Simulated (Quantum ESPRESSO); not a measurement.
# Carriers in TiO2 (invented, CdI2 type), part 5 of 6

Wanted: the gap, valleys, effective masses and constant-relaxation-time transport of TiO2 (invented, CdI2 type).

Quantum ESPRESSO 7.5; DFT PBE, scalar-relativistic, plane waves, GBRV ultrasoft pseudopotentials.

So far, gap on the ground-state mesh (eV): step 2 (a first look on a coarse mesh) 2.00; step 3 (relaxation) 2.68. The relaxed cell has a = 2.991, c = 5.497 Å (conventional setting).

### Step 7. Locating the extrema

An extremum need not lie on a mesh point. Small steps around each candidate give slope and curvature, and a Newton step moves towards the true extremum.

bands.in

```
&CONTROL
  verbosity = 'high'
  calculation = 'bands'
  prefix      = 'x'
  outdir      = './tmp'
  pseudo_dir  = './pseudo'
/
&SYSTEM
  nbnd = 21
  ibrav       = 0
  nat         = 3
  ntyp        = 2
  ecutwfc     = 45.0
  ecutrho     = 270.0
  occupations = 'fixed'
/
&ELECTRONS
  diago_full_acc = .true.
  diago_thr_init = 1.0d-9
  conv_thr         = 1.0d-12
  mixing_beta      = 0.7
  electron_maxstep = 100
/
ATOMIC_SPECIES
 Ti     47.8670  Ti.upf
 O      15.9990  O.upf
CELL_PARAMETERS angstrom
     2.990746813    0.000000000    0.000000000
    -1.495373407    2.590062717    0.000000000
     0.000000000    0.000000000    5.496738145
ATOMIC_POSITIONS crystal
 Ti     0.000000000   0.000000000   0.000000000
 O      0.333333333   0.666666667   0.175730090
 O      0.666666667   0.333333333   0.824269910
K_POINTS crystal
 19
   0.111111111  0.166666667  0.000000000 1
   0.143186126  0.150629159  0.000000000 1
   0.111111111  0.194444444  0.000000000 1
   0.111111111  0.166666667  0.058951148 1
   0.133791572  0.174968291  0.000000000 1
   0.133791572  0.135684581  0.000000000 1
   0.133791572  0.155326436  0.041684757 1
   0.133791572  0.155326436 -0.041684757 1
   0.111111111  0.186308522  0.041684757 1
   0.111111111  0.186308522 -0.041684757 1
   0.079036096  0.182704174  0.000000000 1
   0.111111111  0.138888889  0.000000000 1
   0.111111111  0.166666667 -0.058951148 1
   0.088430651  0.158365042  0.000000000 1
   0.088430651  0.197648752  0.000000000 1
   0.088430651  0.178006897 -0.041684757 1
   0.088430651  0.178006897  0.041684757 1
   0.111111111  0.147024812 -0.041684757 1
   0.111111111  0.147024812  0.041684757 1
```

Run with:

```console
OMP_NUM_THREADS=1 mpirun -n 4 pw.x -nk 4 -in bands.in > bands.out
```

Output:

```text
[banner, memory and clock lines left out]
Program PWSCF v.7.5

     Atomic positions and unit cell read from directory:
     ./tmp/x.save/

     Message from routine setup:
     using ibrav=0 with symmetry is DISCOURAGED, use correct ibrav instead

     G-vector sticks info

     bravais-lattice index     =            0
     lattice parameter (alat)  =       5.6517  a.u.
     unit-cell volume          =     287.3370 (a.u.)^3
     number of atoms/cell      =            3
     number of atomic types    =            2
     number of electrons       =        24.00
     number of Kohn-Sham states=           21
     kinetic-energy cutoff     =      45.0000  Ry
     charge density cutoff     =     270.0000  Ry
     Exchange-correlation= SLA  PW   PBE  PBE
                           (   1   4   3   4   0   0   0)

     celldm(1)=   5.651692  celldm(2)=   0.000000  celldm(3)=   0.000000
     celldm(4)=   0.000000  celldm(5)=   0.000000  celldm(6)=   0.000000

     crystal axes: (cart. coord. in units of alat)
               a(1) = (   1.000000   0.000000   0.000000 )
               a(2) = (  -0.500000   0.866025   0.000000 )
               a(3) = (   0.000000   0.000000   1.837915 )

     reciprocal axes: (cart. coord. in units 2 pi/alat)
               b(1) = (  1.000000  0.577350 -0.000000 )
               b(2) = (  0.000000  1.154701  0.000000 )
               b(3) = (  0.000000 -0.000000  0.544095 )

     PseudoPot. # 1 for Ti read from file:
     ./pseudo/Ti.upf
     Pseudo is Ultrasoft + core correction, Zval = 12.0
     Using radial grid of  851 points,  6 beta functions with:
                l(1) =   0
                l(2) =   0
                l(3) =   1
                l(4) =   1
                l(5) =   2
                l(6) =   2
     Q(r) pseudized with  6 coefficients,  rinner =    1.000   1.000   1.000
                                                       1.000   1.000

     PseudoPot. # 2 for O  read from file:
     ./pseudo/O.upf
     Pseudo is Ultrasoft + core correction, Zval =  6.0
     Using radial grid of  737 points,  5 beta functions with:
                l(1) =   0
                l(2) =   0
                l(3) =   1
                l(4) =   1
                l(5) =   2
     Q(r) pseudized with  8 coefficients,  rinner =    0.900   0.900   0.900
                                                       0.900   0.900

     atomic species   valence    mass     pseudopotential
     Ti               12.00    47.86700     Ti( 1.00)
     O                 6.00    15.99900     O ( 1.00)

     12 Sym. Ops., with inversion, found

   Cartesian axes

     site n.     atom                  positions (alat units)
         1        Ti     tau(   1) = (   0.0000000   0.0000000   0.0000000  )
         2        O      tau(   2) = (  -0.0000000   0.5773503   0.3229770  )
         3        O      tau(   3) = (   0.5000000   0.2886751   1.5149380  )

   Crystallographic axes

     site n.     atom                  positions (cryst. coord.)
         1        Ti     tau(   1) = (  0.0000000  0.0000000  0.0000000  )
         2        O      tau(   2) = (  0.3333333  0.6666667  0.1757301  )
         3        O      tau(   3) = (  0.6666667  0.3333333  0.8242699  )

     number of k points=    19
                       cart. coord. in units 2pi/alat
        k(    1) = (   0.1111111   0.2566001   0.0000000), wk =   0.1052632
        k(    2) = (   0.1431861   0.2566001   0.0000000), wk =   0.1052632
        k(    3) = (   0.1111111   0.2886751   0.0000000), wk =   0.1052632
        k(    4) = (   0.1111111   0.2566001   0.0320750), wk =   0.1052632
        k(    5) = (   0.1337916   0.2792806   0.0000000), wk =   0.1052632
        k(    6) = (   0.1337916   0.2339197   0.0000000), wk =   0.1052632
        [...]

                       cryst. coord.
        k(    1) = (   0.1111111   0.1666667   0.0000000), wk =   0.1052632
        k(    2) = (   0.1431861   0.1506292   0.0000000), wk =   0.1052632
        k(    3) = (   0.1111111   0.1944444   0.0000000), wk =   0.1052632
        k(    4) = (   0.1111111   0.1666667   0.0589511), wk =   0.1052632
        k(    5) = (   0.1337916   0.1749683   0.0000000), wk =   0.1052632
        k(    6) = (   0.1337916   0.1356846   0.0000000), wk =   0.1052632
        [...]

     Dense  grid:    21445 G-vectors     FFT dimensions: (  30,  30,  60)

     Smooth grid:    11721 G-vectors     FFT dimensions: (  25,  25,  45)

     Dynamical RAM for                 wfc:       0.47 MB

     Dynamical RAM for     wfc (w. buffer):       0.47 MB

     Dynamical RAM for           str. fact:       0.65 MB

     Dynamical RAM for           local pot:       0.00 MB

     Dynamical RAM for          nlocal pot:       0.98 MB

     Dynamical RAM for                qrad:       2.64 MB

     Dynamical RAM for          rho,v,vnew:       2.22 MB

     Dynamical RAM for           G-vectors:       1.32 MB

     Dynamical RAM for          h,s,v(r/c):       0.08 MB

     Dynamical RAM for          <psi|beta>:       0.01 MB

     Dynamical RAM for                 psi:       0.94 MB

     Dynamical RAM for                hpsi:       0.94 MB

     Dynamical RAM for                spsi:       0.94 MB

     Dynamical RAM for      wfcinit/wfcrot:       0.95 MB

     Dynamical RAM for           addusdens:      15.62 MB

     Check: negative core charge=   -0.000005

     The potential is recalculated from file :
     ./tmp/x.save/charge-density

     negative rho (up, down):  1.184E-03 0.000E+00
     Starting wfcs are   18 randomized atomic wfcs +    3 random wfcs

     Band Structure Calculation
     Davidson diagonalization with overlap

     Computing kpt #:     1  of     5 on this pool

     Computing kpt #:     2  of     5 on this pool

     Computing kpt #:     3  of     5 on this pool

     Computing kpt #:     4  of     5 on this pool

     Computing kpt #:     5  of     5 on this pool

     ethr =  1.00E-09,  avg # of iterations = 28.7

     End of band structure calculation

          k = 0.1111 0.2566 0.0000 (  1463 PWs)   bands (ev):

   -52.2984 -28.5932 -28.5449 -28.3909 -12.7432 -11.9072   0.3400   0.8110
     0.9314   2.1302   2.7848   4.0558   7.2739   7.4233   8.1115  10.1380
    10.4516  13.1693  17.1169  18.3771  21.6650

          k = 0.1432 0.2566 0.0000 (  1464 PWs)   bands (ev):

   -52.2956 -28.6104 -28.5409 -28.3999 -12.6891 -11.9320   0.3617   0.8131
     0.9777   2.1010   2.6794   4.0554   7.3456   7.4286   8.0803  10.1586
    10.3773  13.3263  17.2492  18.4660  21.5791

          k = 0.1111 0.2887 0.0000 (  1458 PWs)   bands (ev):

   -52.2926 -28.6363 -28.5347 -28.4037 -12.6377 -11.9516   0.3513   0.8322
     1.0396   1.9925   2.6893   4.0334   7.2937   7.5238   8.0507  10.0937
    10.4331  13.4789  17.3834  18.5260  21.2870

          k = 0.1111 0.2566 0.0321 (  1461 PWs)   bands (ev):

   -52.2984 -28.5932 -28.5449 -28.3909 -12.7429 -11.9075   0.3321   0.8105
     0.9404   2.1324   2.7855   4.0534   7.2739   7.4230   8.1134  10.1108
    10.4617  13.2121  17.0345  18.4162  21.6898

     [... levels at further points cut ...]
          k = 0.1111 0.2339 0.0227 (  1463 PWs)   bands (ev):

   -52.3024 -28.5637 -28.5515 -28.3821 -12.8177 -11.8740   0.3267   0.7765
     0.8631   2.2578   2.8651   4.0522   7.2534   7.3453   8.1520  10.1638
    10.4841  12.9808  16.8880  18.2808  21.9555

     XML data file, pseudopotentials, collected wavefunctions
```

Wall time 2.3 s (4 MPI ranks of Intel Xeon Platinum 8488C (Sapphire Rapids), shared host); peak memory 0.09 GiB.

### Step 8. Locating the extrema

bands.in

```
&CONTROL
  verbosity = 'high'
  calculation = 'bands'
  prefix      = 'x'
  outdir      = './tmp'
  pseudo_dir  = './pseudo'
/
&SYSTEM
  nbnd = 21
  ibrav       = 0
  nat         = 3
  ntyp        = 2
  ecutwfc     = 45.0
  ecutrho     = 270.0
  occupations = 'fixed'
/
&ELECTRONS
  diago_full_acc = .true.
  diago_thr_init = 1.0d-9
  conv_thr         = 1.0d-12
  mixing_beta      = 0.7
  electron_maxstep = 100
/
ATOMIC_SPECIES
 Ti     47.8670  Ti.upf
 O      15.9990  O.upf
CELL_PARAMETERS angstrom
     2.990746813    0.000000000    0.000000000
    -1.495373407    2.590062717    0.000000000
     0.000000000    0.000000000    5.496738145
ATOMIC_POSITIONS crystal
 Ti     0.000000000   0.000000000   0.000000000
 O      0.333333333   0.666666667   0.175730090
 O      0.666666667   0.333333333   0.824269910
K_POINTS crystal
 19
   0.139960968  0.137680822 -0.000667530 1
   0.150652639  0.132334986 -0.000667530 1
   0.139960968  0.146940081 -0.000667530 1
   0.139960968  0.137680822  0.018982852 1
   0.147521121  0.140448030 -0.000667530 1
   0.147521121  0.127353460 -0.000667530 1
   0.147521121  0.133900745  0.013227389 1
   0.147521121  0.133900745 -0.014562449 1
   0.139960968  0.144228107  0.013227389 1
   0.139960968  0.144228107 -0.014562449 1
   0.129269296  0.143026658 -0.000667530 1
   0.139960968  0.128421563 -0.000667530 1
   0.139960968  0.137680822 -0.020317913 1
   0.132400814  0.134913614 -0.000667530 1
   0.132400814  0.148008184 -0.000667530 1
   0.132400814  0.141460899 -0.014562449 1
   0.132400814  0.141460899  0.013227389 1
   0.139960968  0.131133537 -0.014562449 1
   0.139960968  0.131133537  0.013227389 1
```

Output:

```text
[banner, memory and clock lines left out]
Program PWSCF v.7.5

     Atomic positions and unit cell read from directory:
     ./tmp/x.save/

     Message from routine setup:
     using ibrav=0 with symmetry is DISCOURAGED, use correct ibrav instead

     G-vector sticks info

     bravais-lattice index     =            0
     lattice parameter (alat)  =       5.6517  a.u.
     unit-cell volume          =     287.3370 (a.u.)^3
     number of atoms/cell      =            3
     number of atomic types    =            2
     number of electrons       =        24.00
[...]
10.4068  13.2125  17.1514  18.4043  21.6906

          k = 0.1400 0.2505-0.0004 (  1462 PWs)   bands (ev):

[...]
10.3933  13.2526  17.1861  18.4266  21.6566

          k = 0.1400 0.2398 0.0103 (  1462 PWs)   bands (ev):

[...]
10.4154  13.1568  17.0945  18.3783  21.7649

     [... levels at further points cut ...]
          k = 0.1400 0.2322 0.0072 (  1462 PWs)   bands (ev):

   -52.3001 -28.5791 -28.5485 -28.3884 -12.7728 -11.8946   0.3421   0.7938
     0.8985   2.2021   2.7888   4.0597   7.3082   7.3564   8.1273  10.1749
    10.4320  13.0872  17.0380  18.3384  21.8382

     XML data file, pseudopotentials, collected wavefunctions
```

Run time: 2.2 s. Hardware: 4 MPI ranks; peak memory 0.09 GiB; 7.9 s of CPU time.

(Part 5 of 6 ends here.)

[Launcher and loader lines and one remark on files are left out of these logs.]

[Logs are printed without paths, hosts, clocks, repeated set-up lines and the standing remarks that a program may print on its own settings, such as how far it seeks lower states.]

[Hosts, paths, dates, database ids (printed as entryN), source tags and the programs' standing remarks are cut or masked in the printed files.]
